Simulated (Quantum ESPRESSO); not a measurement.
# ZnSe, zinc blende or diamond type, strained in the (001) plane, stepped through biaxial strain in the plane, part 4 of 5

Aim: how the results for ZnSe, zinc blende or diamond type, strained in the (001) plane change with biaxial strain in the plane.

Quantum ESPRESSO 7.5; plane-wave DFT, PBE, GBRV ultrasoft pseudopotentials.

So far. Step 2 (Relaxing cell and ions of the reference):  The last row is no step: it is a fresh SCF in the final cell with a new plane-wave basis, +1 meV from the row before. Step 3 (Relaxing cell and ions, -4 %):  The last row is no step: it is a fresh SCF in the final cell with a new plane-wave basis, -8 meV from the row before.

## 6. Variable-cell relaxation, -3 %

m1.relax.in

```
&control
  prefix = 'm1.relax'
  outdir = './out'
  pseudo_dir = './pseudo'
  nstep = 40
  forc_conv_thr = 0.001
  calculation = 'vc-relax'
/
&system
  ibrav = 0
  nat = 4
  ntyp = 2
  ecutwfc = 50
  ecutrho = 250
  occupations = 'fixed'
/
&electrons
  conv_thr = 1e-10
  mixing_beta = 0.6
  electron_maxstep = 120
/
&ions
/
&cell
  cell_dofree = 'z'
  press_conv_thr = 0.3
/
ATOMIC_SPECIES
  Zn  65.3800  zn_pbe_v1.uspp.F.UPF
  Se  78.9710  se_pbe_v1.uspp.F.UPF
CELL_PARAMETERS angstrom
  3.92914233109000 0.00000000000000 0.00000000000000
  0.00000000000000 3.92914233109000 0.00000000000000
  0.00000000000000 0.00000000000000 5.72636644600000
ATOMIC_POSITIONS crystal
  Zn  0.000000000000 0.000000000000 0.000000000000
  Se  0.500000000000 0.000000000000 0.249999998100
  Zn  0.500000000000 0.500000000000 0.500000000000
  Se  0.000000000000 0.500000000000 0.750000001900
K_POINTS automatic
  6 6 6 0 0 0
```

The run is started by

```console
$ OMP_NUM_THREADS=1 mpirun -n 4 pw.x -nk 4 -in m1.relax.in > m1.relax.out
```

The program printed:

```text
[banner, memory and clock lines left out]
Program PWSCF v.7.5 starts
[...]
Message from routine setup:
[...]
number of electrons       =        52.00
     number of Kohn-Sham states=           26
     kinetic-energy cutoff     =      50.0000  Ry
     charge density cutoff     =     250.0000  Ry
[...]
number of k points=    40
[...]
Dense  grid:    39827 G-vectors     FFT dimensions: (  40,  40,  60)
[...]
Starting wfcs are   34 randomized atomic wfcs
[...]
estimated scf accuracy    <       0.14786150 Ry
[...]
estimated scf accuracy    <       0.06593798 Ry
[...]
estimated scf accuracy    <       0.00219226 Ry
[...]
estimated scf accuracy    <       0.00027064 Ry
[...]
estimated scf accuracy    <       0.00000707 Ry
[...]
estimated scf accuracy    <       0.00000303 Ry
[...]
estimated scf accuracy    <       0.00000021 Ry
[...]
estimated scf accuracy    <       0.00000004 Ry
[...]
estimated scf accuracy    <          6.3E-09 Ry
[...]
estimated scf accuracy    <          2.9E-10 Ry
[...]
highest occupied level (ev):     6.7906
!    total energy              =   -1010.51569064 Ry
     estimated scf accuracy    <          2.2E-11 Ry
[...]
one-electron contribution =    -933.12543406 Ry
     hartree contribution      =     479.83359801 Ry
     xc contribution           =    -143.95773526 Ry
     ewald contribution        =    -413.26611933 Ry
     convergence has been achieved in  11 iterations
[...]
Total force =     0.000000     Total SCF correction =     0.000004
[...]
estimated scf accuracy    <       0.00000461 Ry
[...]
estimated scf accuracy    <       0.00000046 Ry
[...]
estimated scf accuracy    <       0.00000014 Ry
[...]
estimated scf accuracy    <          7.0E-09 Ry
[...]
estimated scf accuracy    <          1.4E-09 Ry
[...]
estimated scf accuracy    <          1.8E-10 Ry
[...]
highest occupied level (ev):     6.7220
!    total energy              =   -1010.51635961 Ry
     estimated scf accuracy    <          4.3E-11 Ry
[...]
one-electron contribution =    -934.41098747 Ry
     hartree contribution      =     480.35884153 Ry
     xc contribution           =    -143.94738189 Ry
     ewald contribution        =    -412.51683177 Ry
     convergence has been achieved in   7 iterations
[...]
Total force =     0.000000     Total SCF correction =     0.000000
[...]
WARNING: bfgs curvature condition failed, Theta= 0.975
[...]
estimated scf accuracy    <       0.00001044 Ry
[...]
estimated scf accuracy    <       0.00000099 Ry
[...]
estimated scf accuracy    <       0.00000022 Ry
[...]
estimated scf accuracy    <       0.00000002 Ry
[...]
estimated scf accuracy    <          1.9E-09 Ry
[...]
estimated scf accuracy    <          2.6E-10 Ry
[...]
estimated scf accuracy    <          1.3E-10 Ry
[...]
estimated scf accuracy    <          1.8E-12 Ry
[...]
estimated scf accuracy    <          2.2E-12 Ry
[...]
highest occupied level (ev):     6.6207
!    total energy              =   -1010.51712368 Ry
     estimated scf accuracy    <          5.1E-13 Ry
[...]
one-electron contribution =    -936.31540122 Ry
     hartree contribution      =     481.13713152 Ry
     xc contribution           =    -143.93205155 Ry
     ewald contribution        =    -411.40680244 Ry
     convergence has been achieved in  10 iterations
[...]
Total force =     0.000000     Total SCF correction =     0.000000
[...]
estimated scf accuracy    <       0.00002370 Ry
[...]
estimated scf accuracy    <       0.00000217 Ry
[...]
estimated scf accuracy    <       0.00000039 Ry
[...]
estimated scf accuracy    <       0.00000005 Ry
[...]
estimated scf accuracy    <          3.7E-09 Ry
[...]
estimated scf accuracy    <          8.2E-10 Ry
[...]
estimated scf accuracy    <          6.0E-10 Ry
[...]
estimated scf accuracy    <          2.6E-12 Ry
[...]
estimated scf accuracy    <          7.1E-12 Ry
[...]
highest occupied level (ev):     6.4724
!    total energy              =   -1010.51774555 Ry
     estimated scf accuracy    <          2.1E-13 Ry
[...]
one-electron contribution =    -939.11835872 Ry
     hartree contribution      =     482.28211550 Ry
     xc contribution           =    -143.90936760 Ry
     ewald contribution        =    -409.77213474 Ry
     convergence has been achieved in  10 iterations
[...]
Total force =     0.000000     Total SCF correction =     0.000000
[...]
estimated scf accuracy    <       0.00000624 Ry
[...]
estimated scf accuracy    <       0.00000058 Ry
[...]
estimated scf accuracy    <       0.00000014 Ry
[...]
estimated scf accuracy    <       0.00000001 Ry
[...]
estimated scf accuracy    <          1.4E-09 Ry
[...]
estimated scf accuracy    <          2.1E-10 Ry
[...]
estimated scf accuracy    <          9.3E-11 Ry
[...]
highest occupied level (ev):     6.3987
!    total energy              =   -1010.51782742 Ry
     estimated scf accuracy    <          8.1E-13 Ry
[...]
one-electron contribution =    -940.51921196 Ry
     hartree contribution      =     482.85416599 Ry
     xc contribution           =    -143.89798665 Ry
     ewald contribution        =    -408.95479480 Ry
     convergence has been achieved in   8 iterations
[...]
Total force =     0.000000     Total SCF correction =     0.000000
[...]
number of electrons       =        52.00
     number of Kohn-Sham states=           26
     kinetic-energy cutoff     =      50.0000  Ry
     charge density cutoff     =     250.0000  Ry
[...]
number of k points=    40
[...]
Dense  grid:    41157 G-vectors     FFT dimensions: (  40,  40,  60)
[...]
Starting wfcs are   34 randomized atomic wfcs
[...]
estimated scf accuracy    <       0.14838876 Ry
[...]
estimated scf accuracy    <       0.07078934 Ry
[...]
estimated scf accuracy    <       0.00196880 Ry
[...]
estimated scf accuracy    <       0.00027283 Ry
[...]
estimated scf accuracy    <       0.00000847 Ry
[...]
estimated scf accuracy    <       0.00000921 Ry
[...]
estimated scf accuracy    <       0.00000044 Ry
[...]
estimated scf accuracy    <          8.6E-09 Ry
[...]
estimated scf accuracy    <          3.4E-09 Ry
[...]
estimated scf accuracy    <          3.4E-10 Ry
[...]
estimated scf accuracy    <          3.0E-11 Ry
[...]
estimated scf accuracy    <          6.0E-12 Ry
[...]
```

Run time: 3.8 min. Hardware: 4 MPI ranks of Arm Neoverse N1, shared host; peak memory 0.46 GiB; 15 min of CPU time.

Step by step:

```csv
step,energy less that of the first step (eV),largest force (eV/Å),volume (Å³)
1,0.0000,0.0000,88.40
2,-0.0091,0.0000,88.90
3,-0.0195,0.0000,89.63
4,-0.0280,0.0000,90.73
5,-0.0291,0.0000,91.30
6,-0.0347,0.0000,91.30
```

```csv
"conventional cell, symmetrised",before,after,change
a (Å),3.929,3.929,-0.0 %
b (Å),3.929,3.929,-0.0 %
c (Å),5.726,5.914,+3.3 %
volume (Å³/atom),22.10,22.82,+3.3 %
```

The relaxed structure:

```xyz
4
Lattice="3.9291 0.0000 0.0000 0.0000 3.9291 0.0000 0.0000 0.0000 5.9136" Properties=species:S:1:pos:R:3 pbc="T T T"
Zn    0.0000    0.0000    0.0000
Se    1.9646    0.0000    1.4784
Zn    1.9646    1.9646    2.9568
Se    0.0000    1.9646    4.4352
```

 The last row is no step: it is a fresh SCF in the final cell with a new plane-wave basis, -6 meV from the row before.

This step gave:

- free energy: -13748.8011 eV
- valence top, on the run's zero: 6.399 eV

## 7. Ground state, -3 %

m1.scf.in

```
&control
  prefix = 'm1.scf'
  outdir = './out'
  pseudo_dir = './pseudo'
  calculation = 'scf'
  tprnfor = .true.
/
&system
  ibrav = 0
  nat = 4
  ntyp = 2
  ecutwfc = 40
  ecutrho = 200
  occupations = 'fixed'
  nbnd = 30
/
&electrons
  conv_thr = 1e-09
  mixing_beta = 0.6
  electron_maxstep = 120
/
ATOMIC_SPECIES
  Zn  65.3800  zn_pbe_v1.uspp.F.UPF
  Se  78.9710  se_pbe_v1.uspp.F.UPF
CELL_PARAMETERS angstrom
  3.92914233100000 0.00000000000000 0.00000000000000
  0.00000000000000 3.92914233100000 0.00000000000000
  0.00000000000000 0.00000000000000 5.91362641600000
ATOMIC_POSITIONS crystal
  Zn  0.000000000000 0.000000000000 0.000000000000
  Se  0.500000000000 0.000000000000 0.250000002100
  Zn  0.500000000000 0.500000000000 0.500000000000
  Se  0.000000000000 0.500000000000 0.749999997900
K_POINTS automatic
  6 6 6 0 0 0
```

The run is started by

```console
$ OMP_NUM_THREADS=1 mpirun -n 4 pw.x -nk 4 -in m1.scf.in > m1.scf.out
```

The program printed:

```text
[banner, memory and clock lines left out]
Program PWSCF v.7.5 starts
[...]
Message from routine setup:
[...]
number of electrons       =        52.00
     number of Kohn-Sham states=           30
     kinetic-energy cutoff     =      40.0000  Ry
     charge density cutoff     =     200.0000  Ry
[...]
number of k points=    40
[...]
Dense  grid:    29431 G-vectors     FFT dimensions: (  36,  36,  54)
[...]
Starting wfcs are   34 randomized atomic wfcs
[...]
estimated scf accuracy    <       0.14764016 Ry
[...]
estimated scf accuracy    <       0.06850306 Ry
[...]
estimated scf accuracy    <       0.00262193 Ry
[...]
estimated scf accuracy    <       0.00025008 Ry
[...]
estimated scf accuracy    <       0.00000619 Ry
[...]
estimated scf accuracy    <       0.00000284 Ry
[...]
estimated scf accuracy    <       0.00000058 Ry
[...]
estimated scf accuracy    <       0.00000002 Ry
[...]
estimated scf accuracy    <          4.6E-09 Ry
[...]
highest occupied, lowest unoccupied level (ev):     6.3997    7.5670
!    total energy              =   -1010.51519689 Ry
     estimated scf accuracy    <          6.9E-10 Ry
[...]
one-electron contribution =    -940.52040742 Ry
     hartree contribution      =     482.85929784 Ry
     xc contribution           =    -143.89929251 Ry
     ewald contribution        =    -408.95479480 Ry
     convergence has been achieved in  10 iterations
[...]
Total force =     0.000000     Total SCF correction =     0.000000
[...]
```

Run time: 31 s. Hardware: 4 MPI ranks; peak memory 0.38 GiB; 2 min of CPU time.

This step gave:

```
free energy                          : -13748.7597 eV
valence top, on the run's zero       : 6.400 eV
conduction bottom, on the run's zero : 7.567 eV
gap by band count                    : 1.167 eV
```

## 8. Complex band structure, -3 %

m1.cbs.in

```
&inputcond
  outdir = './out'
  prefixl = 'm1.scf'
  band_file = 'm1.cbs'
  ikind = 0
  ewind = 4.0
  epsproj = 1e-05
  nz1 = 7
  energy0 = 3.5
  denergy = -0.1
/
3
  0.00000000 0.00000000 1.00000000
  0.50000000 0.00000000 1.00000000
  0.50000000 0.50000000 1.00000000
46
```

The run is started by

```console
$ OMP_NUM_THREADS=1 mpirun -n 4 pwcond.x -in m1.cbs.in > m1.cbs.out
```

The program printed:

```text
[banner, memory and clock lines left out]
Program PWCOND v.7.5 starts
[citation notice left out]

[...]
./out/m1.scf.save/

     IMPORTANT: XC functional enforced from input :
     Exchange-correlation= PBE
                           (   1   4   3   4   0   0   0)
     Any further DFT definition will be discarded
     Please, verify this is what you really want

     Reading collected, re-writing distributed wavefunctions

===== INPUT FILE containing the left lead =====

     GEOMETRY:

     lattice parameter (alat)  =       7.4250  a.u.
[...]
0.4919941  -0.0000000   3.4000000
   0.4936933  -0.0000000   3.4000000
   0.4977770  -0.0000000   3.4000000
[... further energies and points left out ...]
---  E-Ef =   -0.9000000  k =    0.5000000   0.5000000
---  ie =         45  ik =          3
 Nchannels of the left tip =            0
 Right moving states:
   k1(2pi/a)   k2(2pi/a)   E-Ef (eV)
 Left moving states:
   k1(2pi/a)   k2(2pi/a)   E-Ef (eV)

---  E-Ef =   -1.0000000  k =    0.5000000   0.5000000
---  ie =         46  ik =          3
 Nchannels of the left tip =            0
 Right moving states:
   k1(2pi/a)   k2(2pi/a)   E-Ef (eV)
 Left moving states:
   k1(2pi/a)   k2(2pi/a)   E-Ef (eV)

[...]
```

Run time: 7.2 min. Hardware: 4 MPI ranks; peak memory 0.32 GiB; 29 min of CPU time.

The run finished, but its numbers are not taken as the system's. The fault: open channels inside the gap, a failure of the reduced basis.

## 9. Relaxing cell and ions, 3 %

m7.relax.in

```
&control
  prefix = 'm7.relax'
  outdir = './out'
  pseudo_dir = './pseudo'
  nstep = 40
  forc_conv_thr = 0.001
  calculation = 'vc-relax'
/
&system
  ibrav = 0
  nat = 4
  ntyp = 2
  ecutwfc = 50
  ecutrho = 250
  occupations = 'fixed'
/
&electrons
  conv_thr = 1e-10
  mixing_beta = 0.6
  electron_maxstep = 120
/
&ions
/
&cell
  cell_dofree = 'z'
  press_conv_thr = 0.3
/
ATOMIC_SPECIES
  Zn  65.3800  zn_pbe_v1.uspp.F.UPF
  Se  78.9710  se_pbe_v1.uspp.F.UPF
CELL_PARAMETERS angstrom
  4.17218206291000 0.00000000000000 0.00000000000000
  0.00000000000000 4.17218206291000 0.00000000000000
  0.00000000000000 0.00000000000000 5.72636644600000
ATOMIC_POSITIONS crystal
  Zn  0.000000000000 0.000000000000 0.000000000000
  Se  0.500000000000 0.000000000000 0.249999998100
  Zn  0.500000000000 0.500000000000 0.500000000000
  Se  0.000000000000 0.500000000000 0.750000001900
K_POINTS automatic
  6 6 6 0 0 0
```

The run is started by

```console
$ OMP_NUM_THREADS=1 mpirun -n 4 pw.x -nk 4 -in m7.relax.in > m7.relax.out
```

The program printed:

```text
[banner, memory and clock lines left out]
Program PWSCF v.7.5 starts
[...]
Message from routine setup:
[...]
number of electrons       =        52.00
     number of Kohn-Sham states=           26
     kinetic-energy cutoff     =      50.0000  Ry
     charge density cutoff     =     250.0000  Ry
[...]
number of k points=    40
[...]
Dense  grid:    44859 G-vectors     FFT dimensions: (  40,  40,  60)
[...]
Starting wfcs are   34 randomized atomic wfcs
[...]
estimated scf accuracy    <       0.15412252 Ry
[...]
estimated scf accuracy    <       0.06251243 Ry
[...]
estimated scf accuracy    <       0.00233549 Ry
[...]
estimated scf accuracy    <       0.00028811 Ry
[...]
estimated scf accuracy    <       0.00001222 Ry
[...]
estimated scf accuracy    <       0.00000198 Ry
[...]
estimated scf accuracy    <       0.00000085 Ry
[...]
estimated scf accuracy    <       0.00000002 Ry
[...]
estimated scf accuracy    <       0.00000003 Ry
[...]
estimated scf accuracy    <          6.6E-10 Ry
[...]
estimated scf accuracy    <          6.3E-10 Ry
[...]
estimated scf accuracy    <          1.4E-10 Ry
[...]
highest occupied level (ev):     5.2717
!    total energy              =   -1010.51781459 Ry
     estimated scf accuracy    <          5.0E-12 Ry
[...]
one-electron contribution =    -961.06498948 Ry
     hartree contribution      =     491.35801673 Ry
     xc contribution           =    -143.75334202 Ry
     ewald contribution        =    -397.05749981 Ry
     convergence has been achieved in  13 iterations
[...]
Total force =     0.000000     Total SCF correction =     0.000000
[...]
estimated scf accuracy    <       0.00000231 Ry
[...]
estimated scf accuracy    <       0.00000025 Ry
[...]
estimated scf accuracy    <       0.00000005 Ry
[...]
estimated scf accuracy    <          6.2E-09 Ry
[...]
estimated scf accuracy    <          4.5E-10 Ry
[...]
estimated scf accuracy    <          1.1E-10 Ry
[...]
highest occupied level (ev):     5.3278
!    total energy              =   -1010.51822072 Ry
     estimated scf accuracy    <          3.2E-11 Ry
[...]
one-electron contribution =    -960.13033701 Ry
     hartree contribution      =     490.96881234 Ry
     xc contribution           =    -143.75950456 Ry
     ewald contribution        =    -397.59719149 Ry
     convergence has been achieved in   7 iterations
[...]
Total force =     0.000000     Total SCF correction =     0.000000
[...]
WARNING: bfgs curvature condition failed, Theta= 0.900
[...]
estimated scf accuracy    <       0.00000277 Ry
[...]
estimated scf accuracy    <       0.00000030 Ry
[...]
estimated scf accuracy    <       0.00000007 Ry
[...]
estimated scf accuracy    <          7.3E-09 Ry
[...]
estimated scf accuracy    <          5.3E-10 Ry
[...]
estimated scf accuracy    <          1.2E-10 Ry
[...]
estimated scf accuracy    <          3.2E-11 Ry
[...]
highest occupied level (ev):     5.3899
!    total energy              =   -1010.51861121 Ry
     estimated scf accuracy    <          2.1E-13 Ry
[...]
one-electron contribution =    -959.09422058 Ry
     hartree contribution      =     490.53746393 Ry
     xc contribution           =    -143.76634465 Ry
     ewald contribution        =    -398.19550991 Ry
     convergence has been achieved in   8 iterations
[...]
Total force =     0.000000     Total SCF correction =     0.000000
[...]
estimated scf accuracy    <       0.00000622 Ry
[...]
estimated scf accuracy    <       0.00000063 Ry
[...]
estimated scf accuracy    <       0.00000007 Ry
[...]
estimated scf accuracy    <       0.00000002 Ry
[...]
estimated scf accuracy    <          8.9E-10 Ry
[...]
estimated scf accuracy    <          1.2E-10 Ry
[...]
estimated scf accuracy    <          5.5E-11 Ry
[...]
highest occupied level (ev):     5.4838
!    total energy              =   -1010.51908497 Ry
     estimated scf accuracy    <          6.5E-13 Ry
[...]
one-electron contribution =    -957.52345020 Ry
     hartree contribution      =     489.88329882 Ry
     xc contribution           =    -143.77665784 Ry
     ewald contribution        =    -399.10227575 Ry
     convergence has been achieved in   8 iterations
[...]
Total force =     0.000000     Total SCF correction =     0.000000
[...]
estimated scf accuracy    <       0.00001377 Ry
[...]
estimated scf accuracy    <       0.00000149 Ry
[...]
estimated scf accuracy    <       0.00000028 Ry
[...]
estimated scf accuracy    <       0.00000004 Ry
[...]
estimated scf accuracy    <          2.1E-09 Ry
[...]
estimated scf accuracy    <          6.4E-10 Ry
[...]
estimated scf accuracy    <          6.8E-10 Ry
[...]
estimated scf accuracy    <          7.6E-11 Ry
[...]
highest occupied level (ev):     5.6263
!    total energy              =   -1010.51953935 Ry
     estimated scf accuracy    <          2.8E-13 Ry
[...]
one-electron contribution =    -955.12950932 Ry
     hartree contribution      =     488.88601892 Ry
     xc contribution           =    -143.79228237 Ry
     ewald contribution        =    -400.48376658 Ry
     convergence has been achieved in   9 iterations
[...]
Total force =     0.000000     Total SCF correction =     0.000000
[...]
estimated scf accuracy    <       0.00001269 Ry
[...]
estimated scf accuracy    <       0.00000139 Ry
[...]
estimated scf accuracy    <       0.00000026 Ry
[...]
estimated scf accuracy    <       0.00000003 Ry
[...]
estimated scf accuracy    <          1.9E-09 Ry
[...]
estimated scf accuracy    <          5.8E-10 Ry
[...]
estimated scf accuracy    <          6.3E-10 Ry
[...]
estimated scf accuracy    <          3.8E-11 Ry
[...]
highest occupied level (ev):     5.7660
!    total energy              =   -1010.51968044 Ry
     estimated scf accuracy    <          5.1E-13 Ry
[...]
one-electron contribution =    -952.77453555 Ry
     hartree contribution      =     487.90473548 Ry
     xc contribution           =    -143.80755873 Ry
     ewald contribution        =    -401.84232164 Ry
     convergence has been achieved in   9 iterations
[...]
Total force =     0.000000     Total SCF correction =     0.000000
[...]
estimated scf accuracy    <          7.7E-09 Ry
[...]
estimated scf accuracy    <          7.9E-10 Ry
[...]
estimated scf accuracy    <          5.8E-11 Ry
[...]
estimated scf accuracy    <          2.5E-11 Ry
[...]
estimated scf accuracy    <          1.5E-12 Ry
[...]
```

Wall time 4.8 min (4 MPI ranks); peak memory 0.48 GiB; 19 min of CPU time.

Relaxation path:

```csv
step,energy less that of the first step (eV),largest force (eV/Å),volume (Å³)
1,0.0000,0.0000,99.68
2,-0.0055,0.0000,99.28
3,-0.0108,0.0000,98.84
4,-0.0173,0.0000,98.18
5,-0.0235,0.0000,97.20
6,-0.0254,0.0000,96.24
7,-0.0254,0.0000,96.27
8,-0.0208,0.0000,96.27
```

```csv
"conventional cell, symmetrised",before,after,change
a (Å),4.172,4.172,+0.0 %
b (Å),4.172,4.172,+0.0 %
c (Å),5.726,5.530,-3.4 %
volume (Å³/atom),24.92,24.07,-3.4 %
```

The relaxed structure:

```cif
data_structure
_symmetry_space_group_name_H-M 'P 1'
_symmetry_Int_Tables_number 1
_cell_length_a 4.1722
_cell_length_b 4.1722
_cell_length_c 5.5303
_cell_angle_alpha 90.000
_cell_angle_beta 90.000
_cell_angle_gamma 90.000
_cell_volume 96.27
loop_
_atom_site_label
_atom_site_type_symbol
_atom_site_fract_x
_atom_site_fract_y
_atom_site_fract_z
_atom_site_occupancy
Zn1 Zn 0.00000 0.00000 0.00000 1
Se2 Se 0.50000 0.00000 0.25000 1
Zn3 Zn 0.50000 0.50000 0.50000 1
Se4 Se 0.00000 0.50000 0.75000 1
```

 The last row is no step: it is a fresh SCF in the final cell with a new plane-wave basis, +5 meV from the row before.

This step gave:

| Property | Result |
| --- | --- |
| free energy | -13748.8161 eV |
| valence top, on the run's zero | 5.763 eV |

(Continued in part 5 of 5.)

[Logs are printed without paths, hosts, clocks, repeated set-up lines and the standing remarks that a program may print on its own settings, such as how far it seeks lower states.]

[Hosts, paths, dates, database ids (printed as entryN), source tags and the programs' standing remarks are cut or masked in the printed files.]

[Maps of the electrostatic potential energy from the unnamed code leave out the sawtooth potential of an applied field or a dipole correction, so their vacuum need not be flat; planar profiles and work functions include it.]
